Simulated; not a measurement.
# InAs monolayer under uniaxial strain along the armchair direction, normal to a, with the width clamped, part 2 of 2

Aim: how do the optical modes of InAs monolayer shift and split under this strain?

DFT PBE, scalar-relativistic, plane waves, PAW; PAW set soft_1.

So far, highest optical mode at the zone centre (no LO-TO term) (cm⁻¹): step 4 (modes at rest) 222.

## (6) Zone-centre modes of the member: uniaxial strain of +5 % along the armchair direction, normal to a, with the width clamped (continued)

Without the LO-TO term. Patterns of degenerate modes are one choice out of their space. The modes at Γ (shares of kinetic energy by element, %):

| mode | frequency (cm⁻¹) | symmetry | In % | As % |
| --- | --- | --- | --- | --- |
| 1 | 0.0 | acoustic | 61 | 39 |
| 2 | 0.0 | acoustic | 61 | 39 |
| 3 | 0.0 | acoustic | 61 | 39 |
| 4 | 113.7 | A' | 39 | 61 |
| 5 | 201.0 | A' | 39 | 61 |
| 6 | 206.1 | A'' | 39 | 61 |

Displacements in mode 4 (113.7 cm⁻¹), the largest set to 1:
```
In1  0.00  0.01 -0.65
As2  0.00 -0.02  1.00
```

Displacements in mode 5 (201.0 cm⁻¹), the largest set to 1:
```
In1  0.00 -0.65 -0.01
As2  0.00  1.00  0.02
```

The lowest optical mode is real, 114 cm⁻¹, and the highest lies at 206.1 cm⁻¹.

Between step 4 and this run (strain 5 %) the value for the highest optical mode at the zone centre (no LO-TO term) moves from 222 cm⁻¹ to 206 cm⁻¹ (-7 %).

## (7) A member of the series: uniaxial strain of -3 % along the armchair direction, normal to a, with the width clamped

The cell takes a uniaxial strain of -3 % along the armchair direction, normal to a, with the width clamped. The cell is held, and the atoms relax in it.

File input.yaml:

```yaml
crystal:
  lattice:
    - [4.3608525698, 0.0, 0.0]
    - [-2.1804262849, 3.6633108343, 0.0]
    - [0.0, 0.0, 25.0]
  atoms:
    - { symbol: In, position: [0.3320047504, 0.6640095009, 0.4136778374] }
    - { symbol: As, position: [0.6679952496, 0.3359904991, 0.3863221626] }
  periodic: [true, true, false]
kpoints:
  mp_grid: { grid: [9, 9, 1] }
hamiltonian:
  xc: pbe
  pseudopotentials: { kind: paw, paw: { folder: soft_1 } }
scf:
  occupations: { method: gaussian, width: 0.02 }
output:
  forces: true
  stress: true
  eigenvalues: true
relax:
  adjacent_minimum: "off"
  f_tol: 0.001
  max_steps: 60
```

On the command line:

```sh
$ dft run input.yaml --threads 8 --pin off --max-ram 16384MiB --backend cpu --events-out ev --progress --plain --runs-dir out
```

Run time: 5.9 s. Hardware: 8 threads of INTEL XEON PLATINUM 8581C at 2.30GHz (Emerald Rapids), shared host; peak memory 0.99 GiB; 41 s of CPU time.

Step by step:

| step | energy less that of the first step (eV) | largest force component (eV/Å) |
| --- | --- | --- |
| 1 | 0.0000 | 0.1009 |
| 2 | -0.0008 | 0.0350 |
| 3 | -0.0008 | 0.0005 |
| 4 | -0.0008 | 0.0005 |

The run keeps the 2 symmetry operations that it works with, so distortions that break them were not tested.

Final coordinates:

```
In As
1.0
     4.36085    0.00000    0.00000
    -2.18043    3.66331    0.00000
     0.00000    0.00000   25.00000
In As
1 1
Direct
  0.33127 0.66255 0.41398
  0.66873 0.33745 0.38602
```

Numbers from this step:

| Property | Result |
| --- | --- |
| gap on the k-mesh | 0.8367 eV |
| area per atom | 7.988 Å² |

The largest force component left is 0.51 meV/Å.

## (8) Modes of this member: uniaxial strain of -3 % along the armchair direction, normal to a, with the width clamped

The zone-centre modes follow for uniaxial strain of -3 % along the armchair direction, normal to a, with the width clamped.

input.yaml, the sections that differ from step 7:

```yaml
crystal:
  lattice:
    - [4.3608525698, 0.0, 0.0]
    - [-2.1804262849, 3.6633108343, 0.0]
    - [0.0, 0.0, 25.0]
  atoms:
    - { symbol: In, position: [0.3312729368, 0.6625458736, 0.4139788455] }
    - { symbol: As, position: [0.6687270632, 0.3374541264, 0.3860211545] }
  periodic: [true, true, false]
scf:
  occupations: { method: fixed }
output:
  eigenvalues: true
phonons:
  method: dfpt
# kpoints, hamiltonian: as in step 7
# relax: removed
```

The job ended after 12 s (8 threads; peak memory 1.4 GiB).

This step gave:

* sum-rule residual before enforcement: 9.54e-5 eV/Å²
* highest optical mode at the zone centre (no LO-TO term): 231.9 cm⁻¹
* lowest optical zone-centre mode: 125.7 cm⁻¹

Without the LO-TO term. Patterns of degenerate modes are one choice out of their space. Modes at Γ, with each element's share of the kinetic energy:

| mode | frequency (cm⁻¹) | symmetry | In % | As % |
| --- | --- | --- | --- | --- |
| 1 | 0.0 | acoustic | 61 | 39 |
| 2 | 0.0 | acoustic | 61 | 39 |
| 3 | 0.0 | acoustic | 61 | 39 |
| 4 | 125.7 | A' | 39 | 61 |
| 5 | 231.8 | A' | 39 | 61 |
| 6 | 231.9 | A'' | 39 | 61 |

The lowest optical mode is real, 126 cm⁻¹, and the highest lies at 231.9 cm⁻¹.

For the highest optical mode at the zone centre (no LO-TO term), step 4 gave 222 cm⁻¹; this run, with strain -3 %, gives 232 cm⁻¹ (+4 %).

## (9) All members side by side

The members are set side by side, also those not shown above.

Energies are extrapolated to zero smearing, and E0 is that at rest; the cell is clamped and the atoms are relaxed. State of the crystal along the series:

| strain (%) | E - E0 (meV/atom) | gap on mesh (eV) |
| --- | --- | --- |
| -3 | 8.902 | 0.8367 |
| -2 | 3.933 | 0.8274 |
| -1 | 0.9789 | 0.8147 |
| 0 | 0 | 0.7909 |
| 1 | 0.9474 | 0.6917 |
| 2 | 3.766 | 0.5953 |
| 3 | 8.397 | 0.5022 |
| 4 | 14.76 | 0.4126 |
| 5 | 22.8 | 0.3271 |

Optical modes are counted from below at rest and tracked from member to member by their patterns, and modes that stay within 0.3 cm⁻¹ of each other stand once; labels, where given, are those at rest, then, where named, those of the strained cell; the cell is clamped and the atoms are relaxed. Optical modes along the series:

| strain (%) | optical mode 1 A1 to A' (cm⁻¹) | optical mode 2 E to A' single part (cm⁻¹) | optical mode 3 E to A'' single part (cm⁻¹) |
| --- | --- | --- | --- |
| -3 | 125.7 | 231.8 | 231.9 |
| -2 | 123.6 | 229.1 | 228.8 |
| -1 | 121.7 | 225.9 | 225.7 |
| 0 | 120 | 222.5 | 222.5 |
| 1 | 118.4 | 218.8 | 219.2 |
| 2 | 117 | 214.7 | 216 |
| 3 | 115.7 | 210.4 | 212.7 |
| 4 | 114.7 | 205.8 | 209.4 |
| 5 | 113.7 | 201 | 206.1 |

Value and slope at zero strain of a cubic (a lower polynomial where under five rows exist) through the rows within 2 % of rest. Slopes at rest:

| mode | frequency (cm⁻¹) | shift per percent of strain (cm⁻¹) |
| --- | --- | --- |
| optical mode 1 A1 to A' | 120 | -1.66 |
| optical mode 2 E to A' single part | 222.5 | -3.59 |
| optical mode 3 E to A'' single part | 222.5 | -3.22 |

## (10) Summary of results

```
members                                                          : 9
highest optical mode at the zone centre (no LO-TO term), at rest : 222.5 cm⁻¹
optical mode 1 A1 to A', shift per percent                       : -1.66 cm⁻¹
optical mode 2 E to A' single part, shift per percent            : -3.59 cm⁻¹
optical mode 3 E to A'' single part, shift per percent           : -3.22 cm⁻¹
```

**Reading.** The strain lowers the symmetry: the level at 222.5 cm⁻¹ splits, into 201.0 and 206.1 cm⁻¹ at +5 %. The fastest shift in the table of slopes is -3.6 cm⁻¹ for each percent (optical mode 2 E to A' single part). The width is clamped, so the contraction across the strain that a free sheet shows is left out. These are harmonic frequencies at zero temperature: anharmonic shifts, linewidths and thermal expansion are left out. The starting cell was built on a prototype and not taken from a measurement. Only the zone centre was solved, so an instability at another wavevector cannot show here. In a sheet the LO-TO splitting vanishes at the zone centre, so no such term is missing here.

[Logs are printed without paths, hosts, clocks, repeated set-up lines and the standing remarks that a program may print on its own settings, such as how far it seeks lower states.]

[Hosts, paths, dates, database ids (printed as entryN), source tags and the programs' standing remarks are cut or masked in the printed files.]
